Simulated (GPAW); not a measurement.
# How the smearing moves the magnetism of Cu/1 ML Cr on Cu(001), 2 substrate layers

Two starts of Cu/1 ML Cr on Cu(001), 2 substrate layers are run at each rung of the smearing. Which rung is enough?

Program: GPAW 26.7.0. Level of theory: PBE; plane waves with GPAW's PAW setups, scalar-relativistic. Results are calculated unless marked as measured.

**1. The structure**

The cell holds 4 atoms: 3 Cu and 1 Cr. Its edges and angles: a = 2.556 Å, b = 2.556 Å, c = 19.428 Å, α = 90.0°, β = 90.0°, γ = 90.0°. pseudomorphic film on the substrate's lattice, hard-sphere layer spacings, unrelaxed, 14 A of vacuum. Vacuum lies along c.

Coordinates:

```cif
data_structure
_symmetry_space_group_name_H-M 'P 1'
_symmetry_Int_Tables_number 1
_cell_length_a 2.5562
_cell_length_b 2.5562
_cell_length_c 19.4279
_cell_angle_alpha 90.000
_cell_angle_beta 90.000
_cell_angle_gamma 90.000
_cell_volume 126.94
loop_
_atom_site_label
_atom_site_type_symbol
_atom_site_fract_x
_atom_site_fract_y
_atom_site_fract_z
_atom_site_occupancy
Cu1 Cu 0.00000 0.00000 0.36031 1
Cu2 Cu 0.50000 0.50000 0.45334 1
Cr3 Cr 0.00000 0.00000 0.54652 1
Cu4 Cu 0.50000 0.50000 0.63969 1
```

**2. Rung 1 (width 0.4 eV), start ferro +**

A wide smearing converges easily but acts like a high temperature on the moments; each rung narrows it.

order1.py

```python
import json
import numpy as np
from ase import Atoms
from ase.parallel import paropen, parprint
from gpaw import GPAW

atoms = Atoms(['Cu', 'Cu', 'Cr', 'Cu'],
    cell=[[2.556191, 0.0, 0.0],
         [0.0, 2.556191, 0.0],
         [0.0, 0.0, 19.427885]],
    scaled_positions=[[0.0, 0.0, 0.360307],
         [0.5, 0.5, 0.453343],
         [0.0, 0.0, 0.546518],
         [0.5, 0.5, 0.639693]],
    pbc=True,
    magmoms=[0.0, 0.0, 2.5, 0.0])
atoms.calc = GPAW(mode={'name': 'pw', 'ecut': 550},
    xc='PBE',
    kpts={'size': (10, 10, 1), 'gamma': True},
    occupations={'name': 'fermi-dirac', 'width': 0.4},
    convergence={'density': 1e-05, 'energy': 1e-05},
    maxiter=200,
    symmetry={'tolerance': 1e-4},
    txt='order1.txt')
e = atoms.get_potential_energy(force_consistent=True)
res = {'free_energy': e, 'energy_sigma0': atoms.get_potential_energy(), 'fermi_energy': atoms.calc.get_fermi_level()}
res['moments'] = atoms.get_magnetic_moments().tolist()
res['total'] = atoms.get_magnetic_moment()
parprint('site moments (muB):', np.round(res['moments'], 3))
parprint(f"total moment: {res['total']:.3f} muB")
parprint(f'free energy: {e:.6f} eV')
atoms.calc.write('order1.gpw')
with paropen('results.json', 'w') as f:
    json.dump(res, f)
```

Launch:

```
OMP_NUM_THREADS=1 mpirun -n 4 gpaw python order1.py > order1.log
```

Output:

```text
site moments (muB): [-0. -0.  0. -0.]
total moment: 0.000 muB
free energy: -19.351721 eV

--- order1.txt ---
Input parameters:
  mode=PW(ecut=550),
  convergence={'density': 1e-05, 'energy': 1e-05},
  kpts=MonkhorstPack(size=(10, 10, 1), gamma=True),
  maxiter=200,
  occupations=Occupations(name='fermi-dirac', width=0.4),
  symmetry=Symmetry(tolerance=0.0001),
  xc=XC(name='PBE')

Diagonalizing LCAO Hamiltonian
Converting LCAO to pw mode
   .-----.
  /|     |
 * |     |
 | |     |
 | |     |
 | |     |
 | |     |
 | |     |
 | |     |
 | |     |
 | | Cu  |
 | |     |
 | |     |
 Cr|     |
 | | Cu  |
 | |     |
 | |     |
 Cu|     |
 | |     |
 | |     |
 | |     |
 | |     |
 | |     |
 | |     |
 | .-----.
 |/     /
 *-----*

Atoms  # Å, Bohr magnetons
|   | symbol |        x |        y |         z |    initial magnetic moments |
|---|--------|----------|----------|-----------|-----------------------------|
| 0 |     Cu | 0.000000 | 0.000000 |  7.000003 | ( 0.0000,  0.0000,  0.0000) |
| 1 |     Cu | 1.278096 | 1.278096 |  8.807496 | ( 0.0000,  0.0000,  0.0000) |
| 2 |     Cr | 0.000000 | 0.000000 | 10.617689 | ( 0.0000,  0.0000,  2.5000) |
| 3 |     Cu | 1.278096 | 1.278096 | 12.427882 | ( 0.0000,  0.0000,  0.0000) |

Unit cell  # Å
| periodic |        x |        y |         z |   lengths |    angles |
|----------|----------|----------|-----------|-----------|-----------|
|      yes | 2.556191 | 0.000000 |  0.000000 |  2.556191 | 90.000000 |
|      yes | 0.000000 | 2.556191 |  0.000000 |  2.556191 | 90.000000 |
|      yes | 0.000000 | 0.000000 | 19.427885 | 19.427885 | 90.000000 |

Number of symmetries: 8

BZ-sampling:
  Number of BZ points: 100
  Number of IBZ points: 21

  Monkhorst-Pack size: [10, 10, 1]
  Monkhorst-Pack shift: [0.05, 0.05, 0.0]

Plane wave coefficients: 3746
Cutoff: 550.0 eV

Spin-components: 2 (collinear spins)
Bands:           29
Projectors:      24
Spin-degeneracy: 1
Datatype:        complex128

Parallelization:
  kpt:    4
  domain: 1
  band:   1

Density:
  Valence electrons: 39.0
  Components: 2
  Grid points: [ 14  14 108]
  Charge: 0.0  # |e|

Potential:
  Grid points: [ 14  14 108]

[... setups left out ...]
Reference energy: -163646.732973  # eV

eigensolver:
  PPCG
  Converge bands: occupied
  niter=2

density mixing:
  MSR1-Mixer
  Pratt-step length: 0.05
  Maximum mixing coefficient: 0.75
  Old densities: 10
  SVD Regularization: 0.005
  Good broyden scale: 1.0
  Trust region scale: 1.0
  Backstep threshold: 4.0
  History deletion threshold: 6.0
  Fourier metric: weight=20.0, sigma=0.015

occupation numbers:
  Fermi-Dirac:
    width: 0.4000  # eV

poisson solver:
  ecut: 4400.0  # eV

xc functional:
  name: PBE with 2 nearest neighbor stencil

convergence criteria:
- Maximum integral of absolute [dens]ity change: 1e-05 electrons / valence electron
- Maximum [total energy] change in last 3 cyles: 1e-05 eV / valence electron
- Maximum integral of absolute [eigenst]ate change: 4e-08 eV^2 / valence electron
maximum number of iterations: 200

SCF iterations
|iter     |      energy | eigst |  dens |  magmom |
|---------|-------------|-------|-------|---------|
|iter:   1|       0s |  -38.586418 | +0.31 |       |  +2.4875|
|iter:   2|       1s |  -50.813229 | +0.52 | -0.40 |  +2.3832|
|iter:   3|       2s |  -21.809486 | +0.11 | -0.43 |  +2.3497|
|iter:   4|       3s |  -19.404840 | -1.21 | -0.83 |  +2.3038|
|iter:   5|       4s |  -18.783601 | -1.84 | -1.02 |  +2.2390|
|iter:   6|       5s |  -18.378026 | -1.61 | -1.13 |  +2.0845|
|iter:   7|       6s |  -18.352524 | -1.98 | -1.28 |  +1.9420|
|iter:   8|       6s |  -18.325279 | -2.81 | -1.41 |  +1.8884|
|iter:   9|       7s |  -18.335968 | -2.70 | -1.52 |  +1.7481|
|iter:  10|       8s |  -18.354807 | -3.24 | -1.72 |  +1.5362|
[... 20 iterations left out ...]
|iter:  31|      27s |  -18.403310 | -5.42 | -3.36 |  +0.0241|
|iter:  32|      28s |  -18.403005 | -5.94 | -3.52 |  +0.0129|
|iter:  33|      28s |  -18.403377c| -5.84 | -3.69 |  +0.0039|
|iter:  34|      29s |  -18.402799 | -6.12 | -3.73 |  +0.0034|
|iter:  35|      30s |  -18.403006 | -6.52 | -3.81 |  +0.0012|
|iter:  36|      31s |  -18.403005c| -7.34 | -4.38 |  +0.0006|
|iter:  37|      32s |  -18.402991c| -7.61c| -4.58 |  +0.0006|
|iter:  38|      33s |  -18.403050c| -7.82c| -4.60 |  +0.0004|
|iter:  39|      34s |  -18.403045c| -8.40c| -4.86 |  +0.0002|
|iter:  40|      34s |  -18.403053c| -8.24c| -5.19c|  +0.0001|

Converged in 40 steps
Energy contributions relative to reference atoms: (reference = -163646.732973)

Energy contributions:
  Kinetic:         -53.996845
  Coulomb:          40.181820
  Zero:              0.314709
  External:          0.000000
  Xc:               -3.954069
  Entropy:          -1.897336
  Spinorbit:         0.000000
  ----------------------------
  Free energy:     -19.351721
  Extrapolated:    -18.403053

dipole moment: (-11.806794, -11.806794, 0.009110)  # |e|*Ang

Total magnetic moment: (0.000000, 0.000000, 0.000070)

Local magnetic moments
|        x |        y |         z |
|----------|----------|-----------|
| 0.000000 | 0.000000 | -0.000000 |  # Cu   0
| 0.000000 | 0.000000 | -0.000005 |  # Cu   1
| 0.000000 | 0.000000 |  0.000051 |  # Cr   2
| 0.000000 | 0.000000 | -0.000002 |  # Cu   3

Fermi level: 0.574
Eigenvalues  # (at kpt = [0.000, 0.000, 0.000])
| band index |      eig [eV] | occ [0-1] |      eig [eV] | occ [0-1] |
|------------|---------------|-----------|---------------|-----------|
|          0 |        -7.864 |     1.000 |        -7.864 |     1.000 |
|        ... |               |           |               |           |
|         12 |        -1.823 |     0.998 |        -1.823 |     0.998 |
|         13 |        -1.751 |     0.997 |        -1.751 |     0.997 |
|         14 |        -1.455 |     0.994 |        -1.455 |     0.994 |
|         15 |        -1.297 |     0.991 |        -1.297 |     0.991 |
|         16 |        -1.297 |     0.991 |        -1.297 |     0.991 |
|         17 |        -1.279 |     0.990 |        -1.279 |     0.990 |
|         18 |        -1.097 |     0.985 |        -1.097 |     0.985 |
|         19 |        -0.663 |     0.957 |        -0.663 |     0.957 |
|         20 |         0.916 |     0.298 |         0.916 |     0.298 |
|         21 |         1.581 |     0.075 |         1.581 |     0.075 |
|         22 |         1.581 |     0.075 |         1.581 |     0.075 |
|         23 |         1.824 |     0.042 |         1.824 |     0.042 |
|         24 |         2.302 |     0.013 |         2.302 |     0.013 |
|         25 |         4.810 |     0.000 |         4.810 |     0.000 |
|         26 |         5.096 |     0.000 |         5.096 |     0.000 |
|         27 |         6.602 |     0.000 |         6.602 |     0.000 |
|         28 |         7.878 |     0.000 |         7.878 |     0.000 |

No gap
No difference between direct/indirect transitions
```

Run time: 39 s. Hardware: 4 MPI ranks of Intel Xeon 6975P-C (Granite Rapids), shared host; peak memory 0.94 GiB; 2.6 min of CPU time.

Spin moment in the augmentation sphere by atom:

```csv
atom,spin moment in the augmentation sphere (μB)
Cu1,0.0000
Cu2,0.0000
Cr3,0.0001
Cu4,0.0000
```

Numbers from this step:

- final state: non-magnetic

After 40 cycles the seed has died away: no moment is left.

**3. Rung 1 (width 0.4 eV), start antiferro q=(1/2,1/2,0) +-**

The second start gives the energy difference between the two end states, the quantity that is followed up the ladder. Its q is in fractions of the reciprocal vectors of the first run's cell.

order2.py

```python
import json
import numpy as np
from ase import Atoms
from ase.parallel import paropen, parprint
from gpaw import GPAW

atoms = Atoms(['Cu', 'Cu', 'Cu', 'Cu', 'Cr', 'Cr', 'Cu', 'Cu'],
    cell=[[5.112382, 0.0, 0.0],
         [2.556191, 2.556191, 0.0],
         [0.0, 0.0, 19.427885]],
    scaled_positions=[[0.0, 0.0, 0.360307],
         [0.5, 0.0, 0.360307],
         [0.0, 0.5, 0.453343],
         [0.5, 0.5, 0.453343],
         [0.0, 0.0, 0.546518],
         [0.5, 0.0, 0.546518],
         [0.0, 0.5, 0.639693],
         [0.5, 0.5, 0.639693]],
    pbc=True,
    magmoms=[0.0, 0.0, 0.0, 0.0, 2.5, -2.5, 0.0, 0.0])
atoms.calc = GPAW(mode={'name': 'pw', 'ecut': 550},
    xc='PBE',
    kpts={'size': (5, 10, 1), 'gamma': True},
    occupations={'name': 'fermi-dirac', 'width': 0.4},
    convergence={'density': 1e-05, 'energy': 1e-05},
    maxiter=200,
    symmetry={'tolerance': 1e-4},
    txt='order2.txt')
e = atoms.get_potential_energy(force_consistent=True)
res = {'free_energy': e, 'energy_sigma0': atoms.get_potential_energy(), 'fermi_energy': atoms.calc.get_fermi_level()}
res['moments'] = atoms.get_magnetic_moments().tolist()
res['total'] = atoms.get_magnetic_moment()
parprint('site moments (muB):', np.round(res['moments'], 3))
parprint(f"total moment: {res['total']:.3f} muB")
parprint(f'free energy: {e:.6f} eV')
atoms.calc.write('order2.gpw')
with paropen('results.json', 'w') as f:
    json.dump(res, f)
```

Launch:

```
OMP_NUM_THREADS=1 mpirun -n 4 gpaw python order2.py > order2.log
```

Output:

```text
UserWarning: Initial realspace grid (28,20,108) inconsistent with symmetries.
UserWarning: Initial realspace grid (28,20,108) inconsistent with symmetries.
UserWarning: Initial realspace grid (28,20,108) inconsistent with symmetries.
UserWarning: Initial realspace grid (28,20,108) inconsistent with symmetries.
UserWarning: Using symmetrized grid: (28,28,108).

UserWarning: Using symmetrized grid: (28,28,108).

UserWarning: Using symmetrized grid: (28,28,108).

UserWarning: Using symmetrized grid: (28,28,108).

site moments (muB): [-0.007  0.007  0.     0.     1.899 -1.899 -0.    -0.   ]
total moment: -0.000 muB
free energy: -38.830514 eV

--- order2.txt ---
Input parameters:
  mode=PW(ecut=550),
  convergence={'density': 1e-05, 'energy': 1e-05},
  kpts=MonkhorstPack(size=(5, 10, 1), gamma=True),
  maxiter=200,
  occupations=Occupations(name='fermi-dirac', width=0.4),
  symmetry=Symmetry(tolerance=0.0001),
  xc=XC(name='PBE')

Diagonalizing LCAO Hamiltonian
Converting LCAO to pw mode

           Cu    Cu

       Cr    Cr
           Cu    Cu

       Cu    Cu

Atoms  # Å, Bohr magnetons
|   | symbol |        x |        y |         z |    initial magnetic moments |
|---|--------|----------|----------|-----------|-----------------------------|
| 0 |     Cu | 0.000000 | 0.000000 |  7.000003 | ( 0.0000,  0.0000,  0.0000) |
| 1 |     Cu | 2.556191 | 0.000000 |  7.000003 | ( 0.0000,  0.0000,  0.0000) |
| 2 |     Cu | 1.278096 | 1.278096 |  8.807496 | ( 0.0000,  0.0000,  0.0000) |
| 3 |     Cu | 3.834287 | 1.278096 |  8.807496 | ( 0.0000,  0.0000,  0.0000) |
[...]
Energy contributions:
  Kinetic:         -95.015804
  Coulomb:          69.900775
  Zero:              0.598971
  External:          0.000000
  Xc:              -11.112603
  Entropy:          -3.201853
  Spinorbit:         0.000000
  ----------------------------
  Free energy:     -38.830514
  Extrapolated:    -37.229588

dipole moment: (-69.523512, -23.562142, 0.016980)  # |e|*Ang

Total magnetic moment: (0.000000, 0.000000, -0.000000)

Local magnetic moments
|        x |        y |         z |
|----------|----------|-----------|
| 0.000000 | 0.000000 | -0.006599 |  # Cu   0
| 0.000000 | 0.000000 |  0.006599 |  # Cu   1
| 0.000000 | 0.000000 |  0.000000 |  # Cu   2
| 0.000000 | 0.000000 |  0.000000 |  # Cu   3
| 0.000000 | 0.000000 |  1.899230 |  # Cr   4
| 0.000000 | 0.000000 | -1.899230 |  # Cr   5
| 0.000000 | 0.000000 | -0.000000 |  # Cu   6
| 0.000000 | 0.000000 | -0.000000 |  # Cu   7

Fermi level: 0.593
Eigenvalues  # (at kpt = [0.000, 0.000, 0.000])
| band index |      eig [eV] | occ [0-1] |      eig [eV] | occ [0-1] |
|------------|---------------|-----------|---------------|-----------|
|          0 |        -7.891 |     1.000 |        -7.891 |     1.000 |
|        ... |               |           |               |           |
|         30 |        -1.284 |     0.991 |        -1.284 |     0.991 |
|         31 |        -1.082 |     0.985 |        -1.082 |     0.985 |
|         32 |        -1.002 |     0.982 |        -1.002 |     0.982 |
|         33 |        -0.907 |     0.977 |        -0.907 |     0.977 |
[...]
|         43 |         2.523 |     0.008 |         2.523 |     0.008 |
|         44 |         3.449 |     0.001 |         3.449 |     0.001 |
|         45 |         3.449 |     0.001 |         3.449 |     0.001 |
|        ... |               |           |               |           |
|         50 |         5.843 |     0.000 |         5.843 |     0.000 |

No gap
No difference between direct/indirect transitions

[key lines of the parts left out:]
Converged in 28 steps
```

Run time: 2.2 min. Hardware: 4 MPI ranks; peak memory 1.8 GiB; 9 min of CPU time.

Spin moment in the augmentation sphere by atom:

```csv
atom,spin moment in the augmentation sphere (μB)
Cu1,-0.01
Cu2,0.01
Cu3,0.00
Cu4,0.00
Cr5,1.90
Cr6,-1.90
Cu7,0.00
Cu8,0.00
```

Numbers from this step:

| Item | Value |
| --- | --- |
| magnetization | 0 μB |
| final state | antiferromagnetic |

This start lies -63.5 meV a seeded atom from the first; its largest moment is 1.90 μB.

**4. Rung 2 (width 0.2 eV), start ferro +**

order1.py is the script of step 2 with these lines changed:

```diff
@@ -19,3 +19,3 @@
     kpts={'size': (10, 10, 1), 'gamma': True},
-    occupations={'name': 'fermi-dirac', 'width': 0.4},
+    occupations={'name': 'fermi-dirac', 'width': 0.2},
     convergence={'density': 1e-05, 'energy': 1e-05},
```

Launch:

```
OMP_NUM_THREADS=1 mpirun -n 4 gpaw python order1.py > order1.log
```

Output:

```text
site moments (muB): [-0.  0.  0.  0.]
total moment: -0.000 muB
free energy: -18.656365 eV

--- order1.txt ---
Input parameters:
  mode=PW(ecut=550),
  convergence={'density': 1e-05, 'energy': 1e-05},
  kpts=MonkhorstPack(size=(10, 10, 1), gamma=True),
  maxiter=200,
  occupations=Occupations(name='fermi-dirac', width=0.2),
  symmetry=Symmetry(tolerance=0.0001),
  xc=XC(name='PBE')

Diagonalizing LCAO Hamiltonian
[...]
|         14 |        -1.271 |     1.000 |        -1.271 |     1.000 |
|         15 |        -1.251 |     1.000 |        -1.251 |     1.000 |
[...]
|         25 |         4.782 |     0.000 |         4.782 |     0.000 |
|         26 |         5.083 |     0.000 |         5.083 |     0.000 |
|         27 |         6.575 |     0.000 |         6.575 |     0.000 |
|         28 |         7.877 |     0.000 |         7.877 |     0.000 |

No gap
No difference between direct/indirect transitions

[key lines of the parts left out:]
Free energy:     -18.656365
Converged in 33 steps
dipole moment: (-11.808371, -11.808371, 0.008659)  # |e|*Ang
Fermi level: 0.616
```

It took 33 s on 4 MPI ranks; peak memory 0.93 GiB; 2.2 min of CPU time.

This step gave:

```yaml
final_state: non-magnetic
```

After 33 cycles the seed has died away: no moment is left.

**5. Rung 2 (width 0.2 eV), start antiferro q=(1/2,1/2,0) +-**

order2.py is the script of step 3 with these lines changed:

```diff
@@ -23,3 +23,3 @@
     kpts={'size': (5, 10, 1), 'gamma': True},
-    occupations={'name': 'fermi-dirac', 'width': 0.4},
+    occupations={'name': 'fermi-dirac', 'width': 0.2},
     convergence={'density': 1e-05, 'energy': 1e-05},
```

Launch:

```
OMP_NUM_THREADS=1 mpirun -n 4 gpaw python order2.py > order2.log
```

Output:

```text
UserWarning: Initial realspace grid (28,20,108) inconsistent with symmetries.
UserWarning: Initial realspace grid (28,20,108) inconsistent with symmetries.
UserWarning: Initial realspace grid (28,20,108) inconsistent with symmetries.
UserWarning: Initial realspace grid (28,20,108) inconsistent with symmetries.
UserWarning: Using symmetrized grid: (28,28,108).

UserWarning: Using symmetrized grid: (28,28,108).

[...]
|         34 |        -0.663 |     0.999 |        -0.663 |     0.999 |
[...]
|         44 |         3.556 |     0.000 |         3.556 |     0.000 |
|         45 |         3.556 |     0.000 |         3.556 |     0.000 |
|         46 |         3.787 |     0.000 |         3.787 |     0.000 |
|        ... |               |           |               |           |
|         50 |         5.973 |     0.000 |         5.973 |     0.000 |

No gap
No difference between direct/indirect transitions

[key lines of the parts left out:]
Free energy:     -37.785878
Converged in 26 steps
dipole moment: (-69.387842, -23.510698, 0.029201)  # |e|*Ang
Fermi level: 0.684
```

Run time: 2.1 min. Hardware: 4 MPI ranks; peak memory 1.9 GiB; 8.3 min of CPU time.

Read from the output:

| Quantity | Value |
| --- | --- |
| magnetization | 0 μB |
| final state | antiferromagnetic |
| largest moment | 2.449 μB |

This start lies -236.6 meV a seeded atom from the first, a change of -173.0 meV since rung 1; its largest moment is 2.45 μB.

**6. Rung 3 (width 0.1 eV), start ferro +**

order1.py is the script of step 4 with these lines changed:

```diff
@@ -19,3 +19,3 @@
     kpts={'size': (10, 10, 1), 'gamma': True},
-    occupations={'name': 'fermi-dirac', 'width': 0.2},
+    occupations={'name': 'fermi-dirac', 'width': 0.1},
     convergence={'density': 1e-05, 'energy': 1e-05},
```

Launch:

```
OMP_NUM_THREADS=1 mpirun -n 4 gpaw python order1.py > order1.log
```

Output:

```text
site moments (muB): [-0.  0. -0.  0.]
total moment: -0.000 muB
free energy: -18.497313 eV

--- order1.txt ---
Input parameters:
  mode=PW(ecut=550),
  convergence={'density': 1e-05, 'energy': 1e-05},
  kpts=MonkhorstPack(size=(10, 10, 1), gamma=True),
  maxiter=200,
  occupations=Occupations(name='fermi-dirac', width=0.1),
  symmetry=Symmetry(tolerance=0.0001),
  xc=XC(name='PBE')

Diagonalizing LCAO Hamiltonian
[...]
|         14 |        -1.212 |     1.000 |        -1.212 |     1.000 |
|         15 |        -1.168 |     1.000 |        -1.168 |     1.000 |
[...]
|         25 |         4.768 |     0.000 |         4.768 |     0.000 |
|         26 |         5.077 |     0.000 |         5.077 |     0.000 |
|         27 |         6.562 |     0.000 |         6.562 |     0.000 |
|         28 |         7.874 |     0.000 |         7.874 |     0.000 |

No gap
No difference between direct/indirect transitions

[key lines of the parts left out:]
Free energy:     -18.497313
Converged in 35 steps
dipole moment: (-11.809761, -11.809761, 0.008027)  # |e|*Ang
Fermi level: 0.649
```

The job ended after 34 s (4 MPI ranks; peak memory 0.93 GiB; 2.3 min of CPU time).

Numbers from this step:

| Quantity | Value |
| --- | --- |
| final state | non-magnetic |

After 35 cycles the seed has died away: no moment is left.

(Continued in part 2 of 2.)

[Logs and program files are shortened in this print: banners, set-up blocks, solver, clock and traceback lines can be left out without a mark of their own.]

[Logs are printed without paths, hosts, clocks, repeated set-up lines and the standing remarks that a program may print on its own settings, such as how far it seeks lower states.]

[Hosts, paths, dates, database ids (printed as entryN), source tags and the programs' standing remarks are cut or masked in the printed files.]

[Where a cell is said to come from a database of computed structures, the database is the Materials Project.]
